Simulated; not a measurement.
# A defect in a wire: SiC wire along [110], 2 atoms a period, H-terminated, C in place of one edge or surface Si

What does the defect do to the conductance?

Main program and level: unnamed code; DFT PBE, plane waves, PAW; relaxation of a wire's period, in the first sound run; inputs show where later runs differ.

This is a report of a sequence of runs, with most program output left out.

### 1. The starting structure

The cell holds 6 atoms: 4 H, 1 Si and 1 C. Cell: a = 9.390 Å, b = 9.200 Å, c = 3.097 Å, α = 90.0°, β = 90.0°, γ = 90.0°. Vacuum lies along a and b. The structure's axis is c.

### 2. Relaxation of atoms and period

Band widths follow the bond lengths, so the wire is relaxed first. The atoms and the third cell vector are free; the box across stays fixed as vacuum. A Fermi-Dirac smearing is set since the result may be a metal. The pressure printed is a third of the stress's trace over the whole box, vacuum included; only the stress along the axis is relaxed.

Input file input.yaml:

```yaml
crystal:
  lattice:
    - [9.39, 0.0, 0.0]
    - [0.0, 9.2, 0.0]
    - [0.0, 0.0, 3.0971277016]
  atoms:
    - { symbol: H, position: [0.362087327, 0.630489125, 0.0] }
    - { symbol: Si, position: [0.452471235, 0.500027171, 0.0] }
    - { symbol: C, position: [0.569084653, 0.500027171, 0.5] }
    - { symbol: H, position: [0.637948583, 0.400627587, 0.5] }
    - { symbol: H, position: [0.637948583, 0.599426755, 0.5] }
    - { symbol: H, position: [0.362087327, 0.369565217, 0.0] }
kpoints:
  mp_grid: { grid: [1, 1, 26] }
scf:
  occupations: { method: fermi_dirac, width: 0.05 }
hamiltonian:
  xc: pbe
relax:
  cell: { fix: [a, b, alpha, beta, gamma] }
  max_steps: 60
```

Run with:

```console
> dft run input.yaml --threads 4 --pin off --max-ram 16384MiB --backend cpu --events-out ev --progress --plain --runs-dir out
```

Wall time 8.3 s (4 threads of Arm Neoverse V1, shared host); peak memory 0.46 GiB.

The steps of the relaxation:

| step | energy less that of the first step (eV) | largest force component (eV/Å) | pressure (GPa) | volume (Å³) |
| --- | --- | --- | --- | --- |
| 1 | 0.0000 | 1.4161 | -0.03 | 267.55 |
| 2 | -0.0532 | 0.1635 | -0.01 | 273.41 |
| 3 | -0.0561 | 0.0430 | -0.03 | 272.91 |
| 4 | -0.0563 | 0.0191 | -0.02 | 272.68 |
| 5 | -0.0563 | 0.0290 | 0.00 | 272.55 |
| 6 | -0.0563 | 0.0011 | 0.00 | 272.53 |
| 7* | -0.0583 | 0.0022 | 0.00 | 272.53 |

Relaxation steps marked * repeat the geometry before them on a plane-wave basis chosen anew for their cell, so energy and pressure can jump there.

The run keeps the 4 symmetry operations that it works with, so distortions that break them were not tested.

| cell as run | before | after | change |
| --- | --- | --- | --- |
| c (Å) | 3.097 | 3.155 | +1.9 % |

The atoms that moved most (Å, along periodic axes as changes of fractional coordinates times the final cell, across vacuum about the mean position):

| atom | dx | dy | dz | length |
| --- | --- | --- | --- | --- |
| Si2 | 0.040 | 0.000 | 0.000 | 0.040 |
| H4 | -0.013 | 0.029 | 0.000 | 0.032 |
| H5 | -0.013 | -0.029 | 0.000 | 0.032 |
| C3 | -0.022 | 0.000 | 0.000 | 0.022 |
| H1 | 0.004 | 0.008 | 0.000 | 0.009 |
| H6 | 0.004 | -0.008 | 0.000 | 0.009 |

Final coordinates:

```cif
data_structure
_symmetry_space_group_name_H-M 'P 1'
_symmetry_Int_Tables_number 1
_cell_length_a 9.3900
_cell_length_b 9.2000
_cell_length_c 3.1547
_cell_angle_alpha 90.000
_cell_angle_beta 90.000
_cell_angle_gamma 90.000
_cell_volume 272.53
loop_
_atom_site_label
_atom_site_type_symbol
_atom_site_fract_x
_atom_site_fract_y
_atom_site_fract_z
_atom_site_occupancy
H1 H 0.36252 0.63140 0.00000 1
Si2 Si 0.45677 0.50003 0.00000 1
C3 C 0.56671 0.50003 0.50000 1
H4 H 0.63655 0.40379 0.50000 1
H5 H 0.63655 0.59627 0.50000 1
H6 H 0.36252 0.36866 0.00000 1
```

Numbers from this step:

```yaml
cell_length_along_the_wire: 3.155 Å
```

The cell's length comes to 3.155 Å with spin left out.

### 3. Bands of the perfect wire

This step: DFT PBE, plane waves, PAW; channels and complex bands of a perfect wire.

At the relaxed period the Bloch states of the perfect wire are found at each energy: those that move forward count the open channels, and those that decay describe how a disturbance dies away inside the wire itself. An energy step of 0.035 eV is under the 0.039 eV that the program asks for its thermal average at 300 K.

Input file input.yaml:

```yaml
crystal:
  lattice:
    - [9.39, 0.0, 0.0]
    - [0.0, 9.2, 0.0]
    - [0.0, 0.0, 3.1547204963]
  atoms:
    - { symbol: H, position: [0.362524868, 0.631398121, 0.0] }
    - { symbol: Si, position: [0.456773125, 0.500027171, 0.0] }
    - { symbol: C, position: [0.56670541, 0.500027171, 0.5] }
    - { symbol: H, position: [0.636549719, 0.40378615, 0.5] }
    - { symbol: H, position: [0.636549719, 0.596268192, 0.5] }
    - { symbol: H, position: [0.362524868, 0.368656221, 0.0] }
kpoints:
  mp_grid: { grid: [1, 1, 26] }
scf:
  occupations: { method: fermi_dirac, width: 0.05 }
hamiltonian:
  xc: pbe
output:
  transmission:
    e_range: [-1.26, 1.26]
    de: 0.035
    kmesh: [1, 1]
    reduced_basis: true
    leads: [[0, 0]]
basis:
  ecutwfc: "350 eV"
```

The job ended after 47 s (4 threads; peak memory 0.61 GiB; 2.6 min of CPU time).

This step gave:

| Quantity | Value |
| --- | --- |
| channels at the energy nearest the Fermi level, one spin | 0 |
| slowest decay in the lead at the energy nearest the Fermi level | 0.2824 Å⁻¹ |
| band gap | 5.073 eV |

The open channels of the lead, one spin stays at 0 for energy from -1.26 to 1.26 eV.

The slowest values at each energy, most degenerate partners merged, listed up to 1.5 1/Å. Table of Im kz of the slowest decaying states by energy, zero at the Fermi level:

| energy (eV) | decay 1 (Å⁻¹) | decay 2 (Å⁻¹) | decay 3 (Å⁻¹) | decay 4 (Å⁻¹) |
| --- | --- | --- | --- | --- |
| -1.190 | 0.246 | 0.647 | 0.706 | 1.05 |
| -1.085 | 0.252 | 0.647 | 0.707 | 1.03 |
| -1.015 | 0.255 | 0.646 | 0.707 | 1.03 |
| -0.910 | 0.260 | 0.645 | 0.707 | 1.01 |
| -0.805 | 0.264 | 0.644 | 0.706 | 0.997 |
| -0.700 | 0.268 | 0.642 | 0.706 | 0.983 |
| -0.595 | 0.271 | 0.640 | 0.705 | 0.968 |
| -0.490 | 0.274 | 0.638 | 0.704 | 0.953 |
| -0.385 | 0.277 | 0.635 | 0.702 | 0.938 |
| -0.315 | 0.278 | 0.633 | 0.701 | 0.928 |
| -0.210 | 0.280 | 0.630 | 0.699 | 0.912 |
| -0.105 | 0.281 | 0.626 | 0.697 | 0.897 |
| 0.000 | 0.282 | 0.623 | 0.694 | 0.880 |
| 0.105 | 0.283 | 0.619 | 0.692 | 0.864 |
| 0.210 | 0.283 | 0.614 | 0.689 | 0.847 |
| 0.315 | 0.283 | 0.610 | 0.686 | 0.830 |
| 0.385 | 0.283 | 0.606 | 0.683 | 0.818 |
| 0.490 | 0.283 | 0.601 | 0.680 | 0.800 |
| 0.595 | 0.282 | 0.596 | 0.676 | 0.782 |
| 0.700 | 0.280 | 0.590 | 0.672 | 0.763 |
| 0.805 | 0.279 | 0.584 | 0.668 | 0.744 |
| 0.910 | 0.277 | 0.578 | 0.663 | 0.724 |
| 1.015 | 0.274 | 0.571 | 0.658 | 0.704 |
| 1.085 | 0.272 | 0.567 | 0.655 | 0.690 |
| 1.190 | 0.269 | 0.560 | 0.650 | 0.669 |

By hand: a barrier of this wire, of length L, would pass T ∝ exp(−2κL) at this energy; with κ = 0.282 Å⁻¹ one decade takes ln 10 / (2κ) = 4.08 Å.

At the computed energy nearest the Fermi level there are 0 channels a spin; the gap is 5.07 eV.

### 4. Relaxation of the scattering region

This step: DFT PBE, plane waves, PAW; relaxation of a junction in a wire, ends held.

System of this step: SiC wire along [110], 2 atoms a period, H-terminated, C in place of one edge or surface Si. The cell holds 54 atoms: 36 H, 8 Si and 10 C. Cell: a = 9.390 Å, b = 9.200 Å, c = 28.392 Å, α = 90.0°, β = 90.0°, γ = 90.0°. Regions: held atoms, 36 atoms (24 H, 6 Si and 6 C); free atoms, 18 atoms (12 H, 2 Si and 4 C). Vacuum lies along a and b. The structure's axis is c.

18 atoms at the defect are free to relax, while 36 stay where the perfect wire has them, so that the ends still repeat as a lead. The cutoff is set under the files' recommended one to save time.

Input file input.yaml:

```yaml
crystal:
  lattice:
    - [9.39, 0.0, 0.0]
    - [0.0, 9.2, 0.0]
    - [0.0, 0.0, 28.3924844664]
  atoms:
    - { symbol: H, position: [0.362524868, 0.631398121, 0.0] }
    - { symbol: Si, position: [0.456773125, 0.500027171, 0.0] }
    - { symbol: C, position: [0.56670541, 0.500027171, 0.055555556] }
    - { symbol: H, position: [0.636549719, 0.40378615, 0.055555556] }
    - { symbol: H, position: [0.636549719, 0.596268192, 0.055555556] }
    - { symbol: H, position: [0.362524868, 0.368656221, 0.0] }
    - { symbol: H, position: [0.362524868, 0.631398121, 0.111111111] }
    - { symbol: Si, position: [0.456773125, 0.500027171, 0.111111111] }
[... 42 atom lines left out ...]
    - { symbol: C, position: [0.56670541, 0.500027171, 0.944444444] }
    - { symbol: H, position: [0.636549719, 0.40378615, 0.944444444] }
    - { symbol: H, position: [0.636549719, 0.596268192, 0.944444444] }
    - { symbol: H, position: [0.362524868, 0.368656221, 0.888888889] }
magnetization:
  spin_polarized: true
kpoints:
  mp_grid: { grid: [1, 1, 1] }
scf:
  occupations: { method: fermi_dirac, width: 0.1 }
hamiltonian:
  xc: pbe
relax:
  constraints:
    - { sites: [0, 1, 2, 3, 4, 5, 6, 7, 8, 9, 10, 11, 12, 13, 14, 15, 16, 17, 36, 37, 38, 39, 40, 41, 42, 43, 44, 45, 46, 47, 48, 49, 50, 51, 52, 53] }
  f_tol: 0.06
  max_steps: 35
basis:
  ecutwfc: "350 eV"
```

The job ended after 72 s (4 threads; peak memory 1.8 GiB).

Relaxation path:

| step | energy less that of the first step (eV) | largest force component (eV/Å) |
| --- | --- | --- |
| 1 | 0.0000 | 3.6825 |
| 2 | -2.1564 | 3.0539 |
| 3 | -3.5493 | 2.7428 |
| 4 | -3.8824 | 2.4045 |
| 5 | -3.9852 | 1.2426 |
| 6 | -4.1179 | 0.2078 |
| 7 | -4.1193 | 0.2436 |
| 8 | -4.1283 | 0.0142 |
| 9 | -4.1283 | 0.0143 |

The atoms that moved most (Å):

| atom | dx | dy | dz | length |
| --- | --- | --- | --- | --- |
| H30 | 0.395 | 0.330 | -0.065 | 0.519 |
| H25 | 0.395 | -0.330 | -0.065 | 0.519 |
| C27 | -0.045 | 0.000 | -0.291 | 0.294 |
| H28 | -0.033 | 0.006 | -0.273 | 0.275 |
| H29 | -0.033 | -0.006 | -0.273 | 0.275 |
| H31 | -0.031 | 0.000 | -0.224 | 0.226 |
| H36 | -0.031 | 0.000 | -0.224 | 0.226 |
| H23 | 0.016 | -0.005 | 0.222 | 0.222 |

The largest force component on a free atom ends at 0.014 eV/Å, under the limit of 0.06. 

### 5. The open system

This step: DFT PBE, plane waves, PAW; transmission of a junction in a wire.

The cell is now read as a scatterer between two semi-infinite leads, named by two sites one period apart. The scattering states in its self-consistent potential are matched to the leads' states at each energy. One point across is taken, as for a wire in vacuum.

Input file input.yaml:

```yaml
crystal:
  lattice:
    - [9.39, 0.0, 0.0]
    - [0.0, 9.2, 0.0]
    - [0.0, 0.0, 28.3924844664]
  atoms:
    - { symbol: H, position: [0.362524868, 0.631398121, -1.0e-10] }
    - { symbol: Si, position: [0.456773125, 0.500027171, -1.0e-10] }
    - { symbol: C, position: [0.56670541, 0.500027171, 0.0555555559] }
    - { symbol: H, position: [0.636549719, 0.40378615, 0.0555555559] }
    - { symbol: H, position: [0.636549719, 0.596268192, 0.0555555559] }
    - { symbol: H, position: [0.362524868, 0.368656221, -1.0e-10] }
    - { symbol: H, position: [0.362524868, 0.631398121, 0.1111111109] }
    - { symbol: Si, position: [0.456773125, 0.500027171, 0.1111111109] }
[... 42 atom lines left out ...]
    - { symbol: C, position: [0.56670541, 0.500027171, 0.9444444444] }
    - { symbol: H, position: [0.636549719, 0.40378615, 0.9444444444] }
    - { symbol: H, position: [0.636549719, 0.596268192, 0.9444444444] }
    - { symbol: H, position: [0.362524868, 0.368656221, 0.8888888889] }
kpoints:
  mp_grid: { grid: [1, 1, 3] }
scf:
  occupations: { method: fermi_dirac, width: 0.05 }
hamiltonian:
  xc: pbe
output:
  transmission:
    e_range: [-1.26, 1.26]
    de: 0.035
    kmesh: [1, 1]
    reduced_basis: true
    leads: [[49, 1]]
  dos: { projected: true, e_range: [-4, 3] }
  write_potential: true
  write_density: true
  volumetric_format: npy
  elf: true
basis:
  ecutwfc: "350 eV"
```

Wall time 1.8 min (4 threads); peak memory 2.9 GiB.

Numbers from this step:

| Quantity | Value |
| --- | --- |
| transmission at the energy nearest the Fermi level, one spin | 0 |
| step of the lead's Hamiltonian | 18.8 meV |
| slowest decay in the lead at the energy nearest the Fermi level | 0.2821 Å⁻¹ |

The transmission, one spin stays at 0 for energy from -1.26 to 1.26 eV.

The open channels of the lead, one spin stays at 0 for energy from -1.26 to 1.26 eV.

Projected DOS an atom over height of the atomic layer and energy from the Fermi level.  broadened by a Gaussian of 0.15 eV, since few k-points sample the long cell.

Ten even steps from '_' (0.00 states/eV) to '@' (2.20 states/eV), each cell a mean:
```
____________________________________
____________________________________
____________________________________
____________________________________
____________________________________
____________________________________
____________________________________
____________________________________
____________________________________
____________________________________
____________________________________
____________________________________
____________________________________
____________________________________
____________________________________
____________________________________
____________________________________
____________..__..__________________
__________....__....________________
________..::..__..::......__________
..--::==::==..__..++--++::::..::::--
--%%::@@--**..__..##--@@::##--##::%%
```
Columns: height of the atomic layer (Å) from 1.58 to 28.4 (not evenly spaced); rows upwards: energy from the Fermi level (eV) from -3.98 to 1.47.

Electrostatic potential energy in the ca plane at fractional y = 0.500, with atoms of Si and C within 0.2 Å of it. With pseudopotentials it is smooth inside the atoms' cores, unlike the true potential.

Ten even steps from '0' (-61 eV) to '9' (2 eV), each cell a mean:
```
99999999999999999999999999999999999999999999
99999999999999999999999999999999999999999999
99999999999999999999999999999999999999999999
99999999999999999999999999999999999999999999
99999999999999999999999999999999999999999999
99999999999999999999999999999999999999999999
99999999999999999999999999999999999999999999
99999999999999999999999999999999999999999999
99987789999987799999986689999976799999866899
99851169999961169999840169999720389999501589
77740058777840058777830058778710277778400487
21463477324763377313664575224754674226744762
00388885001588885100588873002688861004888840
43689985101689986101589983002799862004899840
88999997535799998545799987446899986457899875
99999999888999999888999999888999998889999998
99999999999999999999999999999999999999999999
99999999999999999999999999999999999999999999
99999999999999999999999999999999999999999999
99999999999999999999999999999999999999999999
99999999999999999999999999999999999999999999
99999999999999999999999999999999999999999999
99999999999999999999999999999999999999999999
99999999999999999999999999999999999999999999
```
Columns run along c (16.0 Å, from fractional 0.44 to 1.00 of the cell; values clipped at the 3rd and 97th percentile), rows up along a (9.4 Å). Atoms in or near the plane, at fractional coordinates: Si at (0.00, 0.46), C at (0.44, 0.48), C at (0.49, 0.56), Si at (0.55, 0.45), C at (0.61, 0.56), Si at (0.67, 0.46), C at (0.72, 0.57), Si at (0.78, 0.46), C at (0.83, 0.57), Si at (0.89, 0.46), C at (0.94, 0.57).

Valence density in the ca plane at fractional y = 0.500, with atoms of Si and C within 0.2 Å of it. It is the smooth field of the valence electrons, not physical close to the nuclei.

Ten even steps from '0' (0.0 e/Å³) to '9' (1.8 e/Å³), each cell a mean:
```
00000000000000000000000000000000000000000000
00000000000000000000000000000000000000000000
00000000000000000000000000000000000000000000
00000000000000000000000000000000000000000000
00000000000000000000000000000000000000000000
00000000000000000000000000000000000000000000
00000000000000000000000000000000000000000000
00001111000011100000011100000011100000011100
00012552100244310000134310000245310001255310
10125885212488621001378631011489731012588621
21247997545799842113599852113699952123799742
11245677888777642123578743113577642124677642
00122234898533331012333332002333331012333321
10111012575211111001111111001111111001111111
11100001232100001111000001111000001111000011
11000000000000001110000000110000001110000001
00000000000000000000000000000000000000000000
00000000000000000000000000000000000000000000
00000000000000000000000000000000000000000000
00000000000000000000000000000000000000000000
00000000000000000000000000000000000000000000
00000000000000000000000000000000000000000000
00000000000000000000000000000000000000000000
00000000000000000000000000000000000000000000
```
Columns run along c (16.0 Å, from fractional 0.33 to 0.89 of the cell), rows up along a (9.4 Å). Atoms in or near the plane, at fractional coordinates: Si at (0.34, 0.46), C at (0.40, 0.57), C at (0.44, 0.48), C at (0.49, 0.56), Si at (0.55, 0.45), C at (0.61, 0.56), Si at (0.67, 0.46), C at (0.72, 0.57), Si at (0.78, 0.46), C at (0.83, 0.57).

ELF in the ca plane at fractional y = 0.500, with atoms of Si and C within 0.2 Å of it. It is the smooth field of the valence electrons, not physical close to the nuclei.

Values, 13 rows by 16 columns, each cell a mean:
```
0.00 0.00 0.00 0.00 0.00 0.00 0.00 0.00 0.00 0.00 0.00 0.00 0.00 0.00 0.00 0.00
0.00 0.00 0.00 0.00 0.00 0.00 0.00 0.00 0.00 0.00 0.00 0.00 0.00 0.00 0.00 0.00
0.03 0.03 0.00 0.02 0.04 0.01 0.02 0.04 0.01 0.00 0.04 0.02 0.01 0.04 0.01 0.01
0.18 0.21 0.02 0.14 0.24 0.04 0.11 0.25 0.07 0.03 0.23 0.14 0.08 0.23 0.04 0.04
0.48 0.52 0.15 0.42 0.55 0.19 0.34 0.57 0.29 0.19 0.53 0.35 0.24 0.57 0.20 0.19
0.64 0.53 0.57 0.72 0.43 0.61 0.73 0.36 0.74 0.67 0.41 0.64 0.64 0.34 0.68 0.63
0.84 0.83 0.44 0.82 0.81 0.52 0.75 0.80 0.65 0.58 0.76 0.63 0.56 0.74 0.71 0.61
0.34 0.36 0.23 0.32 0.36 0.25 0.30 0.34 0.28 0.27 0.24 0.42 0.47 0.26 0.29 0.27
0.13 0.09 0.37 0.18 0.06 0.35 0.24 0.03 0.26 0.31 0.04 0.20 0.24 0.03 0.29 0.32
0.04 0.03 0.13 0.06 0.02 0.12 0.08 0.01 0.08 0.10 0.01 0.03 0.04 0.01 0.11 0.12
0.01 0.00 0.02 0.01 0.00 0.02 0.01 0.00 0.01 0.02 0.00 0.00 0.00 0.00 0.02 0.02
0.00 0.00 0.00 0.00 0.00 0.00 0.00 0.00 0.00 0.00 0.00 0.00 0.00 0.00 0.00 0.00
0.00 0.00 0.00 0.00 0.00 0.00 0.00 0.00 0.00 0.00 0.00 0.00 0.00 0.00 0.00 0.00
```
Columns run along c (16.0 Å, from fractional 0.03 to 0.59 of the cell), rows up along a (9.4 Å). Atoms in or near the plane, at fractional coordinates: C at (0.06, 0.57), Si at (0.11, 0.46), C at (0.17, 0.57), Si at (0.22, 0.46), C at (0.28, 0.57), Si at (0.34, 0.46), C at (0.40, 0.57), C at (0.44, 0.48), C at (0.49, 0.56), Si at (0.55, 0.45).

The transmission at the computed energy nearest the Fermi level is 0, with 0 channels a spin open in the lead. The lead's Hamiltonian steps by 18.8 meV, which the program lets pass, though it counts in the error estimate.

### 6. Results

**Reading.** The undoped leads have a gap, so the conductance at their level is exponentially small; the transmission in the bands is what a gate or doping would reach. Transport is coherent and elastic here: the atoms are frozen, so scattering by vibrations plays no part. Plain hydrogen on a compound's surface is a simple closure: it may leave surface states, and facets that end in unlike atoms put a field across the wire, both of which shrink the gap. The free region is short: held atoms still bear up to 1.0 eV/Å after a relaxation. A cutoff under the files' recommended one was taken to save time; its effect on T(E) was not tested here.

[Logs are printed without paths, hosts, clocks, repeated set-up lines and the standing remarks that a program may print on its own settings, such as how far it seeks lower states.]

[Hosts, paths, dates, database ids (printed as entryN), source tags and the programs' standing remarks are cut or masked in the printed files.]
